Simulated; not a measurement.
# Sn wire along [110], 8 atoms a period, H-terminated: bands under strain

Wanted: the relaxed geometry and the bands of the Sn wire along [110], 8 atoms a period, H-terminated.

Method: DFT PBE, plane waves, PAW; relaxation of a wire's period, in the first sound run; inputs show where later runs differ.

### Step 1. Starting point

The cell holds 16 atoms: 8 H and 8 Sn. Cell: a = 17.133 Å, b = 14.360 Å, c = 4.702 Å, α = 90.0°, β = 90.0°, γ = 90.0°. Vacuum lies along a and b. The structure's axis is c.

### Step 2. The relaxed wire

Band widths follow the bond lengths, so the wire is relaxed first. The atoms and the third cell vector are free; the box across stays fixed as vacuum. A Fermi-Dirac smearing is set since the result may be a metal. The pressure printed is a third of the stress's trace over the whole box, vacuum included; only the stress along the axis is relaxed.

input.yaml reads:

```yaml
crystal:
  lattice:
    - [17.133, 0.0, 0.0]
    - [0.0, 14.36, 0.0]
    - [0.0, 0.0, 4.7022600949]
  atoms:
    - { symbol: H, position: [0.198447441, 0.599503348, 0.0] }
    - { symbol: Sn, position: [0.257419189, 0.499999935, 0.0] }
    - { symbol: Sn, position: [0.548524075, 0.663727654, 0.0] }
    - { symbol: H, position: [0.607495823, 0.763231067, 0.0] }
    - { symbol: Sn, position: [0.645559036, 0.499999935, 0.0] }
    - { symbol: Sn, position: [0.354454151, 0.499999935, 0.5] }
    - { symbol: H, position: [0.392517364, 0.236768802, 0.5] }
    - { symbol: H, position: [0.392517364, 0.763231067, 0.5] }
    - { symbol: Sn, position: [0.451489113, 0.336272216, 0.5] }
    - { symbol: Sn, position: [0.451489113, 0.663727654, 0.5] }
    - { symbol: Sn, position: [0.742593998, 0.499999935, 0.5] }
    - { symbol: H, position: [0.801565747, 0.400496521, 0.5] }
    - { symbol: H, position: [0.801565747, 0.599503348, 0.5] }
    - { symbol: H, position: [0.198447441, 0.400496521, 0.0] }
    - { symbol: Sn, position: [0.548524075, 0.336272216, 0.0] }
    - { symbol: H, position: [0.607495823, 0.236768802, 0.0] }
kpoints:
  mp_grid: { grid: [1, 1, 18] }
scf:
  occupations: { method: fermi_dirac, width: 0.05 }
hamiltonian:
  xc: pbe
relax:
  cell: { fix: [a, b, alpha, beta, gamma] }
  max_steps: 45
  f_tol: 0.03
```

On the command line:

```
dft run input.yaml --threads 4 --pin off --max-ram 16384MiB --backend cpu --events-out ev --progress --plain --runs-dir out
```

Numbers of over 12 decimals in the logs are rounded to 6 here.

Output:

```text
Engine: dft, aarch64-unknown-linux-gnu
Pseudopotentials: kind: paw
Pseudopotential: H, paw, valence charge 1, recommended cutoff 420 eV (normal), H.paw
Pseudopotential: Sn, paw, valence charge 14, recommended cutoff 420 eV (normal), Sn.paw
Functional definition: PBE
  parameter kappa = 0.804
  parameter beta = 0.066725
  exchange = pbe_x(kappa = kappa, mu = beta*pi^2/3)
  correlation = pbe_c(beta = beta)
Crystal: 16 atoms, lattice volume = 1156.896 Å³
Basis set: ecut = 420 eV, 22589 PW (Γ), exchange–correlation on 240×192×64 points (8 copies of the dense FFT grid, shifted against one another)
Bands: 76, of which v1, the nominal top of the filled ones, is band 60 counted from 1 (59 counted from 0)
Symmetry: 8 space group operations
Space group: Pmma (ITA 51), of the structure as read, at distance tolerance 1.0e-4 Å
k-points: 10 of 18
Non-local potential: H, projectors of the file, l = 0: 2, l = 1: 1
Non-local potential: Sn, projectors of the file, l = 0: 2, l = 1: 2, l = 2: 2, l = 3: 2
PAW form: soft (Blöchl's): semilocal exchange-correlation on the pseudo side does not see the compensation charge
PAW one-centre angular grid: H, 110 points (default); XC on 64 Gauss nodes
PAW one-centre angular grid: Sn, 590 points (default); XC on 64 Gauss nodes
Initial density: superposition of atomic densities (neutral atoms: chi_scale 0, normalization atom), corrected by the library's trained network
Initial wavefunctions: pseudopotential atomic-orbital guess
Functional: x = pbe(κ = 0.804, μ = 0.219515), c = pbe(β = 0.066725)
SCF iter   1: F=—  HF=-48317.171555 eV  |F-HF|=—  |Δ(HF+E_count)|=         —  Δρ=1.07e-3  dr2=2.52e-2  ethr=1.77e-3  ⟨swp⟩=9.0  Hψ=3707  notcnv=0  defer=16
preconditioner: auto → Resta (q_TF=auto, 1.870 Å⁻¹)  ε∞=1.8  [insulator: Δε(μ)=1.142 eV  Ē_g=7.628 eV  σ=0.050 eV  W_gap=1.00  n_scr=128 (ndim 8)  ℏωp=6.9 eV  f_vac=0.652  D(μ)=0.00/eV (n_scr^D=0)  ε∞_Penn≈1.8  vacuum switching on, ρ_ref=4.2e-3 e/Å³]
SCF iter   2: F=—  HF=-48317.172888 eV  |F-HF|=—  |Δ(HF+E_count)|=   1.33e-3  Δρ=4.36e-4  dr2=3.62e-3  ethr=2.10e-5  ⟨swp⟩=2.9  Hψ=1656  notcnv=0  defer=86
SCF iter   3: F=—  HF=-48317.175100 eV  |F-HF|=—  |Δ(HF+E_count)|=   2.21e-3  Δρ=1.60e-4  dr2=8.15e-4  ethr=3.02e-6  ⟨swp⟩=2.0  Hψ=874  notcnv=0  defer=86
SCF iter   4: F=—  HF=-48317.175536 eV  |F-HF|=—  |Δ(HF+E_count)|=   4.36e-4  Δρ=6.22e-5  dr2=1.29e-4  ethr=6.79e-7  ⟨swp⟩=2.0  Hψ=874  notcnv=0  defer=86
SCF iter   5: F=—  HF=-48317.175592 eV  |F-HF|=—  |Δ(HF+E_count)|=   5.63e-5  Δρ=2.13e-5  dr2=1.36e-5  ethr=1.07e-7  ⟨swp⟩=2.0  Hψ=874  notcnv=0  defer=86
SCF iter   6: F=—  HF=-48317.175675 eV  |F-HF|=—  |Δ(HF+E_count)|=   8.27e-5  Δρ=9.13e-6  dr2=2.66e-6  ethr=1.13e-8  ⟨swp⟩=2.2  Hψ=1012  notcnv=0  defer=86
SCF iter   7: F=—  HF=-48317.175678 eV  |F-HF|=—  |Δ(HF+E_count)|=   2.97e-6  Δρ=3.41e-6  dr2=2.64e-7  ethr=2.22e-9  ⟨swp⟩=3.0  Hψ=1447  notcnv=0  defer=86
SCF iter   8: F=-48317.175678 eV  HF=-48317.175678 eV  |F-HF|=5.55e-8  |Δ(HF+E_count)|=   5.39e-7  Δρ=1.14e-6  dr2=2.30e-8  ethr=8.33e-11  ⟨swp⟩=5.0  Hψ=2325  notcnv=0
SCF 1 converged in 8 iterations: F = -48317.175678 eV  dr2 = 2.30e-8
  greatest PAW one-centre occupation: 0.990 electrons in one spin orbital (limit 2), on the Sn atom at site 10 (counted from 0), in its partial waves of l = 2
relax step   1: F+E_penalty+E_count = -48317.17567810 eV  Δ(F+E_penalty+E_count) = +0.000e0 eV  max|allowed force component| = 2.021e-1 eV/Å  Δτ_max = 0.0000 Å  P = -0.382 GPa  Ω = 1156.896 Å³  fix = [a, b, alpha, beta, gamma]  reactions: a -0.393, b -0.504 GPa  (8 SCF iters, dr2 threshold 1.00e-7 eV, accepted)
Crystal: 16 atoms, lattice volume = 1156.165 Å³
Basis set: ecut = 420 eV, 22577 PW (Γ), exchange–correlation on 240×192×64 points (8 copies of the dense FFT grid, shifted against one another)
Initial density: handed on by an earlier stage of this run
Initial wavefunctions: those handed on with the density
iter 1 solved again at ethr=3.59e-4 eV; its pass at ethr=3.10e-3 eV (dr2=4.31e-1 eV) is discarded
SCF iter   1: F=—  HF=-48317.098154 eV  |F-HF|=—  |Δ(HF+E_count)|=         —  Δρ=7.76e-3  dr2=4.38e-1  ethr=3.59e-4  ⟨swp⟩=3.2  Hψ=3828  notcnv=0
preconditioner: auto → Resta (q_TF=auto, 1.870 Å⁻¹)  ε∞=1.8  [insulator: Δε(μ)=1.528 eV  Ē_g=7.914 eV  σ=0.050 eV  W_gap=1.00  n_scr=128 (ndim 8)  ℏωp=6.9 eV  f_vac=0.669  D(μ)=0.00/eV (n_scr^D=0)  ε∞_Penn≈1.8  vacuum switching on, ρ_ref=4.5e-3 e/Å³]
SCF iter   2: F=—  HF=-48317.033493 eV  |F-HF|=—  |Δ(HF+E_count)|=   6.47e-2  Δρ=3.81e-3  dr2=1.00e-1  ethr=3.59e-4  ⟨swp⟩=3.4  Hψ=1043  notcnv=0
SCF iter   3: F=—  HF=-48317.025763 eV  |F-HF|=—  |Δ(HF+E_count)|=   7.73e-3  Δρ=7.84e-4  dr2=2.21e-2  ethr=8.36e-5  ⟨swp⟩=3.3  Hψ=1226  notcnv=0
SCF iter   4: F=—  HF=-48317.021498 eV  |F-HF|=—  |Δ(HF+E_count)|=   4.26e-3  Δρ=1.50e-4  dr2=4.81e-4  ethr=1.84e-5  ⟨swp⟩=3.3  Hψ=1569  notcnv=0  defer=2
SCF iter   5: F=—  HF=-48317.021653 eV  |F-HF|=—  |Δ(HF+E_count)|=   1.55e-4  Δρ=5.70e-5  dr2=1.26e-4  ethr=4.01e-7  ⟨swp⟩=2.0  Hψ=953  notcnv=0  defer=2
SCF iter   6: F=—  HF=-48317.021652 eV  |F-HF|=—  |Δ(HF+E_count)|=   7.47e-7  Δρ=1.89e-5  dr2=1.28e-5  ethr=1.05e-7  ⟨swp⟩=2.0  Hψ=874  notcnv=0  defer=2
SCF iter   7: F=-48317.021654 eV  HF=-48317.021653 eV  |F-HF|=9.20e-7  |Δ(HF+E_count)|=   1.47e-6  Δρ=6.85e-6  dr2=7.06e-7  ethr=1.33e-9  ⟨swp⟩=5.3  Hψ=2447  notcnv=0
SCF 2 converged in 7 iterations: F = -48317.021654 eV  dr2 = 7.06e-7
relax step   2: F+E_penalty+E_count = -48317.02165423 eV  Δ(F+E_penalty+E_count) = +1.540e-1 eV  max|allowed force component| = 9.638e-1 eV/Å  Δτ_max = 0.1953 Å  P = +0.473 GPa  Ω = 1156.165 Å³  energy of the carried Pulay correction = +8.577e-5 eV  fix = [a, b, alpha, beta, gamma]  (7 SCF iters, dr2 threshold 1.60e-6 eV, rejected (line search))
Crystal: 16 atoms, lattice volume = 1157.954 Å³
Basis set: ecut = 420 eV, 22613 PW (Γ), exchange–correlation on 240×192×64 points (8 copies of the dense FFT grid, shifted against one another)
iter 1 solved again at ethr=1.63e-4 eV; its pass at ethr=3.10e-3 eV (dr2=1.96e-1 eV) is discarded
SCF iter   1: F=—  HF=-48317.294441 eV  |F-HF|=—  |Δ(HF+E_count)|=         —  Δρ=5.17e-3  dr2=1.96e-1  ethr=1.63e-4  ⟨swp⟩=3.4  Hψ=3598  notcnv=0
preconditioner: auto → Resta (q_TF=auto, 1.870 Å⁻¹)  ε∞=1.8  [insulator: Δε(μ)=1.317 eV  Ē_g=7.722 eV  σ=0.050 eV  W_gap=1.00  n_scr=128 (ndim 8)  ℏωp=6.9 eV  f_vac=0.653  D(μ)=0.00/eV (n_scr^D=0)  ε∞_Penn≈1.8  vacuum switching on, ρ_ref=4.3e-3 e/Å³]
SCF iter   2: F=—  HF=-48317.254017 eV  |F-HF|=—  |Δ(HF+E_count)|=   4.04e-2  Δρ=2.35e-3  dr2=3.78e-2  ethr=1.63e-4  ⟨swp⟩=2.3  Hψ=1023  notcnv=0
SCF iter   3: F=—  HF=-48317.248806 eV  |F-HF|=—  |Δ(HF+E_count)|=   5.21e-3  Δρ=5.69e-4  dr2=8.42e-3  ethr=3.15e-5  ⟨swp⟩=2.4  Hψ=1130  notcnv=0
SCF iter   4: F=—  HF=-48317.247450 eV  |F-HF|=—  |Δ(HF+E_count)|=   1.36e-3  Δρ=1.11e-4  dr2=2.82e-4  ethr=7.02e-6  ⟨swp⟩=2.3  Hψ=1022  notcnv=0
SCF iter   5: F=—  HF=-48317.247513 eV  |F-HF|=—  |Δ(HF+E_count)|=   6.28e-5  Δρ=3.99e-5  dr2=4.48e-5  ethr=2.35e-7  ⟨swp⟩=2.0  Hψ=905  notcnv=0
SCF iter   6: F=—  HF=-48317.247525 eV  |F-HF|=—  |Δ(HF+E_count)|=   1.20e-5  Δρ=1.52e-5  dr2=8.27e-6  ethr=3.73e-8  ⟨swp⟩=2.0  Hψ=936  notcnv=0
SCF iter   7: F=—  HF=-48317.247595 eV  |F-HF|=—  |Δ(HF+E_count)|=   7.00e-5  Δρ=5.03e-6  dr2=4.05e-7  ethr=6.89e-9  ⟨swp⟩=2.0  Hψ=948  notcnv=0
SCF iter   8: F=—  HF=-48317.247596 eV  |F-HF|=—  |Δ(HF+E_count)|=   6.81e-7  Δρ=1.51e-6  dr2=3.53e-8  ethr=3.37e-10  ⟨swp⟩=3.0  Hψ=1358  notcnv=0
SCF iter   9: F=—  HF=-48317.247596 eV  |F-HF|=—  |Δ(HF+E_count)|=   6.14e-8  Δρ=3.41e-7  dr2=1.93e-9  ethr=2.94e-11  ⟨swp⟩=2.4  Hψ=1310  notcnv=0
SCF iter  10: F=—  HF=-48317.247596 eV  |F-HF|=—  |Δ(HF+E_count)|=   4.18e-9  Δρ=1.16e-7  dr2=1.84e-10  ethr=1.61e-12  ⟨swp⟩=2.0  Hψ=1346  notcnv=0
SCF iter  11: F=-48317.247596 eV  HF=-48317.247596 eV  |F-HF|=7.28e-12  |Δ(HF+E_count)|=  2.33e-10  Δρ=2.81e-8  dr2=1.38e-11  ethr=1.00e-12  ⟨swp⟩=5.2  Hψ=2353  notcnv=0
SCF 3 converged in 11 iterations: F = -48317.247596 eV  dr2 = 1.38e-11
relax step   3: F+E_penalty+E_count = -48317.24759576 eV  Δ(F+E_penalty+E_count) = -7.192e-2 eV  max|allowed force component| = 4.105e-2 eV/Å  Δτ_max = 0.0776 Å  P = -0.043 GPa  Ω = 1157.954 Å³  energy of the carried Pulay correction = -1.239e-4 eV  fix = [a, b, alpha, beta, gamma]  reactions: a -0.053, b -0.037 GPa  (11 SCF iters, accepted)
[...]
relax step   4: F+E_penalty+E_count = -48317.24898438 eV  Δ(F+E_penalty+E_count) = -1.389e-3 eV  max|allowed force component| = 1.948e-2 eV/Å  Δτ_max = 0.0107 Å  P = -0.007 GPa  Ω = 1157.039 Å³  energy of the carried Pulay correction = -1.666e-5 eV  fix = [a, b, alpha, beta, gamma]  reactions: a -0.007, b -0.005 GPa  (6 SCF iters, dr2 threshold 1.05e-7 eV, accepted)
Initial wavefunctions: pseudopotential atomic-orbital guess (no wavefunctions were taken with the density)
iter 1 solved again at ethr=1.78e-7 eV; its pass at ethr=3.10e-3 eV (dr2=2.14e-4 eV) is discarded
SCF iter   1: F=—  HF=-48317.248875 eV  |F-HF|=—  |Δ(HF+E_count)|=         —  Δρ=3.07e-6  dr2=2.19e-8  ethr=1.78e-7  ⟨swp⟩=4.4  Hψ=6312  notcnv=0
eigensolver tolerance schedule: the retry pair's looser diagonalisation over-reported the residual by 9788.90 of it (diagonalisation noise at 1.29 of the residual, at the tolerance the schedule requests for it); recorded, not acted on — ethr = c·dr2/N_el stays at c = 1.0e-1
preconditioner: auto → Resta (q_TF=auto, 1.870 Å⁻¹)  ε∞=1.8  [insulator: Δε(μ)=1.332 eV  Ē_g=7.745 eV  σ=0.050 eV  W_gap=1.00  n_scr=128 (ndim 8)  ℏωp=6.9 eV  f_vac=0.656  D(μ)=0.00/eV (n_scr^D=0)  ε∞_Penn≈1.8  vacuum switching on, ρ_ref=4.4e-3 e/Å³]
SCF iter   2: F=—  HF=-48317.248987 eV  |F-HF|=—  |Δ(HF+E_count)|=   1.11e-4  Δρ=1.54e-6  dr2=4.61e-9  ethr=1.82e-11  ⟨swp⟩=3.7  Hψ=1664  notcnv=0
SCF iter   3: F=—  HF=-48317.248997 eV  |F-HF|=—  |Δ(HF+E_count)|=   1.02e-5  Δρ=8.08e-7  dr2=1.14e-9  ethr=3.84e-12  ⟨swp⟩=2.9  Hψ=1018  notcnv=0
SCF iter   4: F=-48317.249003 eV  HF=-48317.249002 eV  |F-HF|=6.04e-7  |Δ(HF+E_count)|=   5.46e-6  Δρ=1.59e-7  dr2=1.09e-10  ethr=1.00e-12  ⟨swp⟩=3.7  Hψ=2859  notcnv=0
SCF 5 converged in 4 iterations: F = -48317.249003 eV  dr2 = 1.09e-10
relax step   5: F+E_penalty+E_count = -48317.24900280 eV  Δ(F+E_penalty+E_count) = -1.842e-5 eV  max|allowed force component| = 1.948e-2 eV/Å  Δτ_max = 0.0000 Å  P = -0.006 GPa  Ω = 1157.039 Å³  fix = [a, b, alpha, beta, gamma]  reactions: a -0.006, b -0.005 GPa  stress off target by 6.72e-3 GPa on what of the cell is left free  SCF on the basis re-selected at this cell (its energy is not comparable with the rows above)  (4 SCF iters)
basis re-selected at this cell: Δ(F+E_penalty+E_count) = -1.842e-5 eV, ΔP = +0.000 GPa vs the last step (what re-selecting the basis moved, of the pressure what is left beyond the Pulay correction that the steps carried, after the strain that the cell walked since its last selection, with what the two solves' SCF thresholds leave and, on support functions, any second-order correction that the steps lacked; it is no m [...]
SCF converged after 4 iterations
Free energy (F): -48317.249003 eV
Harris-Foulkes:  -48317.249002 eV  (|F-HF|=6.04e-7)
Internal energy: -48317.249003 eV  (E = F + TS)
E sigma→0 (E₀):  -48317.249003 eV
Entropy (-TS):   -0.000000 eV (-0.000 meV/atom)
Fermi energy:    -1.307307 eV
--- Per-component energies (eV) ---
  E_band       = -2064.055086
  E_kinetic    = 1596.958650
  E_local      = -40294.382086  (includes V_loc(G=0)·N_el)
  E_nonlocal   = -242.205735
  E_hartree    = 20301.806189
  E_xc         = -3118.713019
  E_vxc        = -844.937830  (∫ρ·V_xc dr)
  E_paw        = -33116.550295  (= ΣΔE_a)
  E_vpaw       = -2883.091064  (= ΣTr[D̂ρ^β])
  E_aug_tail   = -0.009035  (compensation charges beyond the density's cutoff)
  E_ewald      = 6555.846328
  E_smearing   = -0.000000  (= −TS)
  E_closure    = -0.000000  (closes the sum)
  Σ components = -48317.249003   (vs F -48317.249003, Δ=0.00e0)
--- Forces (eV/Å), atoms counted from 1 ---
  atom   1  H      0.00018221     0.00474497    -0.00000000
  atom   2  Sn    -0.00153322     0.00000000     0.00000000
  atom   3  Sn     0.01948368    -0.01171584    -0.00000000
  atom   4  H     -0.00422372     0.00163050     0.00000000
  atom   5  Sn    -0.01693919     0.00000000     0.00000000
  atom   6  Sn     0.01693919    -0.00000000    -0.00000000
  atom   7  H      0.00422372    -0.00163050    -0.00000000
  atom   8  H      0.00422372     0.00163050    -0.00000000
  atom   9  Sn    -0.01948368     0.01171584     0.00000000
  atom  10  Sn    -0.01948368    -0.01171584     0.00000000
  atom  11  Sn     0.00153322    -0.00000000    -0.00000000
  atom  12  H     -0.00018221    -0.00474497     0.00000000
  atom  13  H     -0.00018221     0.00474497     0.00000000
  atom  14  H      0.00018221    -0.00474497    -0.00000000
  atom  15  Sn     0.01948368     0.01171584    -0.00000000
  atom  16  H     -0.00422372    -0.00163050     0.00000000
  max |Σ_I F_I| component: 3.47e-18 eV/Å
--- Stress (GPa, compression-positive) ---
       -0.006413       0.000000       0.000000
        0.000000      -0.005350      -0.000000
        0.000000      -0.000000      -0.006721
  P = ⅓ Tr σ = -0.0062 GPa (-0.062 kbar)
--- Relaxed structure (4 steps of the walk, 3 accepted, 1 SCFs on fresh bases) ---
  F+E_penalty+E_count = -48317.24900280 eV   max|allowed force component| = 1.948e-2 eV/Å   (the final SCF, on the basis selected at the relaxed cell)
  cell:  # Å, volume = 1157.0386 Å³
    - [17.133, 0, 0]
    - [0, 14.36, 0]
    - [0, 0, 4.702838]
  atoms:
    - { symbol: H, position: [0.200923, 0.596639, 0] }
    - { symbol: Sn, position: [0.261570, 0.5, 0] }
    - { symbol: Sn, position: [0.546706, 0.659239, 0] }
    - { symbol: H, position: [0.605547, 0.758073, 0] }
    - { symbol: Sn, position: [0.645178, 0.5, 0] }
    - { symbol: Sn, position: [0.354822, 0.5, 0.500000] }
    - { symbol: H, position: [0.394453, 0.241927, 0.500000] }
    - { symbol: H, position: [0.394453, 0.758073, 0.500000] }
    - { symbol: Sn, position: [0.453294, 0.340761, 0.500000] }
    - { symbol: Sn, position: [0.453294, 0.659239, 0.500000] }
    - { symbol: Sn, position: [0.738430, 0.5, 0.500000] }
    - { symbol: H, position: [0.799077, 0.403361, 0.500000] }
    - { symbol: H, position: [0.799077, 0.596639, 0.500000] }
    - { symbol: H, position: [0.200923, 0.403361, 0] }
    - { symbol: Sn, position: [0.546706, 0.340761, 0] }
    - { symbol: H, position: [0.605547, 0.241927, 0] }
```

It took 84 s on 4 threads of Arm Neoverse V1, shared host; peak memory 2.5 GiB.

The steps of the relaxation:

| step | energy less that of the first step (eV) | largest force component (eV/Å) | pressure (GPa) | volume (Å³) |
| --- | --- | --- | --- | --- |
| 1 | 0.0000 | 0.2021 | -0.38 | 1156.90 |
| 2 | 0.1540 | 0.9638 | 0.47 | 1156.16 |
| 3 | -0.0719 | 0.0410 | -0.04 | 1157.95 |
| 4 | -0.0733 | 0.0195 | -0.01 | 1157.04 |
| 5* | -0.0733 | 0.0195 | -0.01 | 1157.04 |

Relaxation steps marked * repeat the geometry before them on a plane-wave basis chosen anew for their cell, so energy and pressure can jump there. Relaxation step 2 was tried and not accepted.

Forces are held to the 8 operations that the run works with; a distortion that breaks them can't arise in this run.

| cell as run | before | after | change |
| --- | --- | --- | --- |
| c (Å) | 4.702 | 4.703 | +0.0 % |

The atoms that moved most (Å, along periodic axes as changes of fractional coordinates times the final cell, across vacuum about the mean position):

| atom | dx | dy | dz | length |
| --- | --- | --- | --- | --- |
| H7 | 0.033 | 0.074 | 0.000 | 0.081 |
| H16 | -0.033 | 0.074 | 0.000 | 0.081 |
| H8 | 0.033 | -0.074 | 0.000 | 0.081 |
| H4 | -0.033 | -0.074 | 0.000 | 0.081 |
| Sn3 | -0.031 | -0.064 | 0.000 | 0.072 |
| Sn10 | 0.031 | -0.064 | 0.000 | 0.072 |
| Sn15 | -0.031 | 0.064 | 0.000 | 0.072 |
| Sn9 | 0.031 | 0.064 | 0.000 | 0.072 |

The relaxed structure:

```cif
data_structure
_symmetry_space_group_name_H-M 'P 1'
_symmetry_Int_Tables_number 1
_cell_length_a 17.1330
_cell_length_b 14.3600
_cell_length_c 4.7028
_cell_angle_alpha 90.000
_cell_angle_beta 90.000
_cell_angle_gamma 90.000
_cell_volume 1157.04
loop_
_atom_site_label
_atom_site_type_symbol
_atom_site_fract_x
_atom_site_fract_y
_atom_site_fract_z
_atom_site_occupancy
H1 H 0.20092 0.59664 0.00000 1
Sn2 Sn 0.26157 0.50000 0.00000 1
Sn3 Sn 0.54671 0.65924 0.00000 1
H4 H 0.60555 0.75807 0.00000 1
Sn5 Sn 0.64518 0.50000 0.00000 1
Sn6 Sn 0.35482 0.50000 0.50000 1
H7 H 0.39445 0.24193 0.50000 1
H8 H 0.39445 0.75807 0.50000 1
Sn9 Sn 0.45329 0.34076 0.50000 1
Sn10 Sn 0.45329 0.65924 0.50000 1
Sn11 Sn 0.73843 0.50000 0.50000 1
H12 H 0.79908 0.40336 0.50000 1
H13 H 0.79908 0.59664 0.50000 1
H14 H 0.20092 0.40336 0.00000 1
Sn15 Sn 0.54671 0.34076 0.00000 1
H16 H 0.60555 0.24193 0.00000 1
```

Numbers from this step:

```yaml
cell_length_along_the_wire: 4.703 Å
```

The cell's length comes to 4.703 Å with spin left out.

(Continued in part 2 of 3.)

[Logs are printed without paths, hosts, clocks, repeated set-up lines and the standing remarks that a program may print on its own settings, such as how far it seeks lower states.]

[Hosts, paths, dates, database ids (printed as entryN), source tags and the programs' standing remarks are cut or masked in the printed files.]
